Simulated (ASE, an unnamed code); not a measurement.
# Structural relaxation of fluorite-type ZrO2, displaced supercell (96 atoms), part 2 of 2

Aim: bring fluorite-type ZrO2, displaced supercell (96 atoms) to a nearby minimum of the energy and see what moves.

unnamed code; Kohn-Sham DFT, PBE, PAW (set soft_2), plane waves.

The cell: 32 Zr and 64 O. The Brillouin zone is sampled at Γ only, in a cell whose shortest periodic width is 10 Å.

So far. Step 3 (Relaxation): The relaxation changed the energy by -199 meV/atom, and atoms moved by 0.24 Å r.m.s., 0.45 Å at most.

### 4. Local order after relaxation

Bonds before and after, by the cutoffs listed below:

```
pair  bonds before  bonds after  mean before (Å)  mean after (Å)  spread before (Å)  spread after (Å)
O-Zr           256          256            2.203           2.203              0.138             0.131
```

Density 6.28 g/cm³, 10.86 Å³ an atom.

g(r), total and by pair (bins of 0.1 Å):

```
r (Å)  total    O-O   O-Zr  Zr-Zr
 1.95   0.00   0.00   0.00   0.00
 2.05   5.35   0.00  12.00   0.00
 2.15   0.00   0.00   0.00   0.00
 2.25   0.00   0.00   0.00   0.00
 2.35   4.26   0.00   9.59   0.00
 2.45   0.00   0.00   0.00   0.00
 2.55   5.28  11.90   0.00   0.00
 2.65   0.00   0.00   0.00   0.00
 2.75   0.00   0.00   0.00   0.00
 2.85   0.00   0.00   0.00   0.00
 2.95   0.00   0.00   0.00   0.00
 3.05   0.00   0.00   0.00   0.00
 3.15   0.00   0.00   0.00   0.00
 3.25   1.83   4.12   0.00   0.00
 3.35   0.31   0.70   0.00   0.00
 3.45   0.00   0.00   0.00   0.00
 3.55   4.05   3.02   0.00  24.30
 3.65   0.45   1.02   0.00   0.00
 3.75   0.00   0.00   0.00   0.00
 3.85   0.07   0.16   0.00   0.00
 3.95   2.16   3.21   1.64   0.00
 4.05   0.71   0.00   1.60   0.00
 4.15   2.69   0.00   6.04   0.00
 4.25   2.52   0.00   5.67   0.00
 4.35   2.41   5.42   0.00   0.00
 4.45   1.18   0.00   2.65   0.00
 4.55   0.00   0.00   0.00   0.00
 4.65   0.00   0.00   0.00   0.00
 4.75   0.00   0.00   0.00   0.00
 4.85   0.00   0.00   0.00   0.00
 4.95   0.00   0.00   0.00   0.00
 5.05   2.01   3.02   0.00   6.04
 5.15   0.00   0.00   0.00   0.00
 5.25   0.83   1.86   0.00   0.00
 5.35   1.60   0.00   3.59   0.00
 5.45   0.77   0.00   1.73   0.00
 5.55   0.71   0.00   1.60   0.00
 5.65   3.83   5.34   3.28   0.00
 5.75   0.49   1.10   0.00   0.00
 5.85   0.00   0.00   0.00   0.00
 5.95   0.00   0.00   0.00   0.00
 6.05   1.89   4.26   0.00   0.00
 6.15   0.30   0.68   0.00   0.00
 6.25   2.68   2.01   0.00  16.10
```

Bonds by pair of elements; cutoffs follow the first minimum of g(r), held within bounds set by covalent radii, and pairs that aren't listed don't count as bonded:

```
pair A-B  cutoff (Å)  bonds  mean length (Å)  spread (Å)  shortest (Å)  B about A  A about B
    O-Zr        2.82    256             2.20       0.131          2.06          4          8
```

How many atoms have how many bonded neighbours:

```
element  mean   4   8
      O     4  64   0
     Zr     8   0  32
```

Bond angles, per cent of each kind in bins of 5°:

```
angle (°)  O-Zr-O  Zr-O-Zr
    65–70     9.7      0.0
    70–75    33.1      0.0
    75–80     0.0      0.0
    80–85     0.0      0.0
    85–90     0.0      0.0
    90–95     0.0      0.0
   95–100     1.8      0.0
  100–105    14.5     16.7
  105–110     5.1     66.7
  110–115    14.3      0.0
  115–120     5.4     16.7
  120–125     1.8      0.0
  125–130     0.0      0.0
  130–135     0.0      0.0
  135–140     0.0      0.0
  140–145     0.0      0.0
  145–150     0.0      0.0
  150–155     0.0      0.0
  155–160     0.0      0.0
  160–165     0.0      0.0
  165–170     3.6      0.0
  170–175    10.7      0.0
```

Bond angles (no mean is given where the spread exceeds 20°):

```
  angle  count  mean (°)  spread (°)
 O-Zr-O    896         -           -
Zr-O-Zr    384       109         5.6
```

First main peaks of g(r), for some of the pairs, lie near 2.56 Å (O-O), 2.08 Å (O-Zr) and 3.58 Å (Zr-Zr). Counting bonds as in the table, all O atoms have 4 and all Zr atoms have 8 bonded neighbours.

### 5. Single point at the relaxed geometry

One more single point at the end of the walk gives the fuller output and checks the residual forces.

The input, input.yaml:

```yaml
crystal:
  lattice:
    - [10.14, 0.0, 0.0]
    - [0.0, 10.14, 0.0]
    - [0.0, 0.0, 10.14]
  atoms:
    - { symbol: Zr, position: [7.0e-05, 0.99808, 0.99835] }
    - { symbol: O, position: [0.12356, 0.12192, 0.14592] }
    - { symbol: O, position: [0.37405, 0.37265, 0.39592] }
    - { symbol: Zr, position: [3.0e-05, 0.24809, 0.24843] }
    [... 86 atom lines left out ...]
    - { symbol: Zr, position: [0.75017, 0.49808, 0.74831] }
    - { symbol: O, position: [0.87664, 0.62223, 0.85092] }
    - { symbol: O, position: [0.62646, 0.87274, 0.6009] }
    - { symbol: Zr, position: [0.7501, 0.74802, 0.49842] }
    - { symbol: O, position: [0.87664, 0.87383, 0.64567] }
    - { symbol: O, position: [0.62637, 0.62332, 0.89578] }
kpoints:
  mp_grid: { grid: [1, 1, 1] }
hamiltonian:
  xc: pbe
scf:
  occupations: { method: fixed }
output:
  forces: true
  stress: true
  populations: true
  dos:
    method: { smearing: { sigma: 0.15 } }
    de: 0.1
    projected: { site_lists: { O: [O], Zr: [Zr] } }
  eigenvalues: true
  write_density: true
  write_potential: true
  volumetric_format: npy
  elf: true
```

The run is started by

```sh
$ dft run input.yaml --threads 4 --pin off --max-ram 8192MiB --backend cpu --events-out ev --progress --plain --runs-dir out
```

Numbers of over 12 decimals in the logs are rounded to 6 here.

What it wrote:

```text
[...]
Crystal: 96 atoms, lattice volume = 1042.591 Å³
Basis set: ecut = 420 eV, 20341 PW (Γ), exchange–correlation on 144×144×144 points (8 copies of the dense FFT grid, shifted against one another)
Bands: 480, of which v1, the nominal top of the filled ones, is band 384 counted from 1 (383 counted from 0)
Symmetry: 1 space group operations
[...]
k-points: 1
[...]
SCF iter   1: F=—  HF=-170361.991646 eV  |F-HF|=—  |Δ(HF+E_count)|=         —  Δρ=3.71e-3  dr2=5.10e-2  ethr=1.77e-3  ⟨swp⟩=5.0  Hψ=1592  notcnv=0  defer=91
[...]
SCF iter   8: F=-170361.988680 eV  HF=-170361.988680 eV  |F-HF|=5.38e-9  |Δ(HF+E_count)|=   7.11e-8  Δρ=9.48e-7  dr2=1.01e-8  ethr=1.30e-11  ⟨swp⟩=17.0  Hψ=3345  notcnv=0
SCF 1 converged in 8 iterations: F = -170361.988680 eV  dr2 = 1.01e-8
[...]
SCF converged after 8 iterations
Free energy (F): -170361.988680 eV
[...]
Internal energy: -170361.988680 eV  (E = F + TS)
E sigma→0 (E₀):  -170361.988680 eV
Fermi energy:    11.880191 eV
[...]
--- Forces (eV/Å), atoms counted from 1 ---
  atom   1  Zr     0.00109075     0.00273423     0.00821007
  atom   2  O     -0.01026415    -0.00978411    -0.01145747
  atom   3  O      0.02264457     0.02636241    -0.00315750
  atom   4  Zr    -0.00078088     0.00288905     0.00221403
  atom   5  O     -0.01014317     0.00578304    -0.00415338
  atom   6  O      0.02918195    -0.03521603    -0.00080405
  atom   7  Zr     0.00875557    -0.00554053     0.00533406
  atom   8  O      0.00245748    -0.01624474     0.00804126
  atom   9  O     -0.02748791     0.02569299     0.00223372
  atom  10  Zr    -0.00277436     0.01156475    -0.00997699
  atom  11  O     -0.00012318     0.00848733    -0.00735984
  atom  12  O     -0.04242333    -0.04886437     0.00439426
  atom  13  Zr     0.00191716    -0.00545083    -0.02036883
  atom  14  O      0.00210168    -0.02749127    -0.00035862
[...]
atom  95  O     -0.00423812     0.03615359     0.01648145
  atom  96  O     -0.02483556    -0.02789945    -0.00143105
  max |Σ_I F_I| component: 3.99e-5 eV/Å
--- Stress (GPa, compression-positive) ---
        9.647379       0.001171       0.003619
        0.001171       9.638235      -0.000360
        0.003619      -0.000360      16.655838
  P = ⅓ Tr σ = 11.9805 GPa (119.805 kbar)
--- Band table (eV) ---
[...]
--- Löwdin populations: 96 sites ---
  site symbol       q [e]
     0     Zr     10.5462
     1      O      6.6730
     2      O      6.6729
[...]
95      O      6.6731
  spilling = 0.004225 (of n_electrons = 768.000000)
```

Elapsed: 6.5 s, on 4 threads of AMD EPYC 9R45, shared host; peak memory 1.7 GiB.

Read from the output:

```yaml
free_energy: -170361.9887 eV
free_energy_per_atom: -1774.6040 eV/atom
scf_cycles: 8
pressure: 11.98 GPa
r_m_s_force_component: 0.01762 eV/Å
longest_force: 0.06486 eV/Å
fermi_energy: 11.88 eV
spacing_of_highest_filled_and_lowest_empty_level: 3.882 eV
spilling_of_the_projection: 0.004225
```

Löwdin charges by element (they lack the spilled electrons, 0.034 e an atom on average):

```
element  coordination  atoms  mean charge (e)  spread   least    most
      O           all     64           -0.673  1.0e-4  -0.673  -0.673
     Zr           all     32             1.45  0.0045    1.44    1.45
```

Density of states as counts of states in windows of 1 eV (from the Fermi level), total and the larger projections:

```
from (eV)  to (eV)  total   O p  Zr d
      -14       -6    0.0   0.0   0.0
       -6       -5    6.3   4.0   1.8
       -5       -4   70.0  49.5  17.9
       -4       -3   60.0  41.6  16.2
       -3       -2   93.1  77.9   9.0
       -2       -1   70.9  60.9   7.2
       -1        0   73.7  67.7   4.5
        0        1   10.0   9.5   0.3
        1        3    0.0   0.0   0.0
        3        4    1.5   0.0   1.5
        4        5   57.7   3.8  52.3
```

With fixed occupations the program's Fermi level is the highest filled level; weight inside the gap is the broadening of levels at its edges.

Between -26 and -14 eV lie 297 more states.

The stored curve holds about 681 of the 768 electrons; the rest, give or take the few that broadening carries across the Fermi level, lie in deeper levels below its range.

The levels nearest the highest filled one (over half full), pooled over k-points and spins:

```
level less the highest filled one (eV)  occupation
                                -0.103           2
                               -0.0763           2
                               -0.0029           2
                                -0.002           2
                               -6.0e-4           2
                                     0           2
                                  3.88           0
                                  4.33           0
                                  4.33           0
                                  4.34           0
                                  4.34           0
                                  4.49           0
```

Valence density in the ac plane at fractional y = 0.122, with atoms of O within 0.2 Å of it. It is the smooth field of the valence electrons, not physical close to the nuclei.

Ten even steps from '_' (0.1 e/Å³) to '@' (6.7 e/Å³), each cell a mean:
```
______....________________________....__________________
____--****..________....________--##++::________....____
____==@@%%::______::**++..______==@@%%::______::**++..__
____..----..______==@@%%::______..----..______==@@%%::__
__________________::==--..____________________::==--..__
________________________________________________________
______....________________________....__________________
____--##++..________..__________--##++..________..______
__..++@@##::______--**++..______==@@##::______--**++..__
____..----______..++@@##::______..--::________++@@##::__
__________________::==--..____________________::==--..__
________________________________________________________
______....________________________....__________________
____--**++..________....________--##++..________....____
____==@@%%::______::**++..______==@@%%::______--**++..__
____..----..______==@@%%::______..----..______==@@%%::__
__________________::==--..____________________::==--..__
________________________________________________________
______....________________________....__________________
____--##++..________....________--##++..________....____
__..==@@##::______--**++..______==@@##::______--**++..__
____::----______..==@@##::______..==--________++@@##::__
__________________::==--..____________________::==--..__
________________________________________________________
```
Columns run along a (10.1 Å), rows up along c (10.1 Å). Atoms in or near the plane, at fractional coordinates: O at (0.12, 0.15), O at (0.37, 0.10), O at (0.38, 0.35), O at (0.13, 0.40), O at (0.12, 0.65), O at (0.37, 0.60), O at (0.38, 0.85), O at (0.13, 0.90), O at (0.62, 0.15), O at (0.87, 0.10), O at (0.88, 0.35), O at (0.63, 0.40), O at (0.62, 0.65), O at (0.87, 0.60) and more.

Electrostatic potential energy in the ac plane at fractional y = 0.122, with atoms of O within 0.2 Å of it. With pseudopotentials it is smooth inside the atoms' cores, unlike the true potential.

Ten even steps from '0' (-34 eV) to '9' (15 eV), each cell a mean:
```
8998899999999989988999999999
9941279999889999512799998899
9930059995127999300599951279
9974589993005999745899930059
9999999997348999999999963489
8999998899999989999988999999
9998899899999999978998999999
9941279999899999412799998999
9830069995127998201699941279
9974599983006999745899920169
9999999996348999999999963489
8999999899999889999998999998
8997899999999989978999999999
9951279999889999512799998899
9930059995127999300599951279
9974589983005999745899930059
9999999997348999999999963489
8999998899999989999988999999
9987899899999999978998999999
9941279999889999412799998899
9830169995127999301699951379
9974599983006999745899920069
9999999996348999999999963489
8999998899999889999998999998
```
Columns run along a (10.1 Å; values clipped at the 3rd and 97th percentile), rows up along c (10.1 Å). Atoms in or near the plane, at fractional coordinates: O at (0.12, 0.15), O at (0.37, 0.10), O at (0.38, 0.35), O at (0.13, 0.40), O at (0.12, 0.65), O at (0.37, 0.60), O at (0.38, 0.85), O at (0.13, 0.90), O at (0.62, 0.15), O at (0.87, 0.10), O at (0.88, 0.35), O at (0.63, 0.40), O at (0.62, 0.65), O at (0.87, 0.60) and more.

Mean Löwdin charges: O -0.67, Zr +1.45 e (they miss 0.42 % of the electrons, so they add up to more than the cell's charge). The largest share in the top eV of filled states is O p (94 % of the projected weight), and in the lowest eV of empty states Zr d (93 % of the projected weight).

A closer look about Zr46, picked at random: 9 atoms, nearest first, numbered in the order of the input, with positions taken from that point.

```
atom      x      y      z  distance (Å)  bonds  Löwdin charge (e)
Zr46   0.00   0.00   0.00          0.00      8               1.44
 O36  -1.26  -1.26  -1.04          2.06      4              -0.67
 O27   1.25   1.26  -1.04          2.06      4              -0.67
 O42   1.26  -1.26   1.04          2.06      4              -0.67
 O45  -1.25   1.26   1.04          2.06      4              -0.67
 O32   1.28  -1.28  -1.50          2.35      4              -0.67
 O38  -1.28  -1.28   1.50          2.35      4              -0.67
 O47   1.28   1.28   1.50          2.35      4              -0.67
 O29  -1.28   1.28  -1.50          2.35      4              -0.67
```

The column of bonds counts only the pairs O-Zr within 2.82 Å; other neighbours, such as metal atoms beside each other in a compound, aren't counted, and periodic images can show an atom twice.

### 6. Another setting: basis.ecutwfc = "600 eV" and total_charge = -1

Changed here: basis.ecutwfc = "600 eV" and total_charge = -1.

input.yaml, the sections that differ from step 5:

```yaml
crystal:
  lattice:
    - [10.14, 0.0, 0.0]
    - [0.0, 10.14, 0.0]
    - [0.0, 0.0, 10.14]
  atoms:
    [... the 96 atom lines of step 2 ...]
output:
  forces: true
  stress: true
  populations: true
  dos:
    method: { smearing: { sigma: 0.1 } }
    de: 0.1
    projected: { site_lists: { O: [O], Zr: [Zr] } }
  eigenvalues: true
basis:
  ecutwfc: "600 eV"
total_charge: -1
# kpoints, hamiltonian, scf: as in step 5
```

What it wrote:

```text
Error: inconsistent input (scf.occupations.method, magnetization): a σ = 0 step fill (method: fixed, or a smearing width below the step floor) cannot realise an odd electron count (769) without a locked total moment — the per-k integer fill puts the same N_el/2 bands in each spin channel; [...]
```

Run time: 0.03 s. Hardware: 4 threads; peak memory 0.096 GiB.

The input was rejected at the start.

The program's message: “Error: inconsistent input (scf.occupations.method, magnetization): a σ = 0 step fill (method: fixed, or a smearing width below the step floor) cannot realise an odd electron count (769) without a lock …”

Runs without a result: basis.ecutwfc = "600 eV" and total_charge = -1 (refused).

### 7. Results

```yaml
energy_change_in_the_relaxation: -199.3 meV/atom
r_m_s_displacement: 0.237 Å
largest_displacement: 0.449 Å
free_energy_per_atom: -1774.6040 eV/atom
density: 6.28 g/cm³
pressure: 11.98 GPa
r_m_s_force_component: 0.01762 eV/Å
spacing_of_highest_filled_and_lowest_empty_level: 3.882 eV
wall_time_of_the_3_dft_runs: 38 s
```

In words: Relaxation lowers the energy by 199 meV/atom and moves atoms by 0.24 Å r.m.s.; the r.m.s. force component goes from 1.6 to 0.018 eV/Å, the pressure goes from 16 to 12 GPa, and the gap from 2.63 to 3.88 eV. By the final cutoffs no bond was broken or made. First to last step the energy falls by 19.133 eV; the largest move, 0.45 Å, is that of O92. Counting bonds as in the table, all O atoms have 4 and all Zr atoms have 8 bonded neighbours. Filled and empty levels are parted by 3.88 eV at Γ alone; the mesh holds the band edges only if they fold onto it, so the gap at this level can be narrower or closed, while semilocal functionals tend to narrow gaps against experiment.

What to keep in mind: The stress is far from hydrostatic: its diagonal is 9.6, 9.6, 16.7 GPa, compression counted positive. The pressure of 12 GPa means that a free cell would grow at this level.

[Logs are printed without paths, hosts, clocks, repeated set-up lines and the standing remarks that a program may print on its own settings, such as how far it seeks lower states.]

[Hosts, paths, dates, database ids (printed as entryN), source tags and the programs' standing remarks are cut or masked in the printed files.]
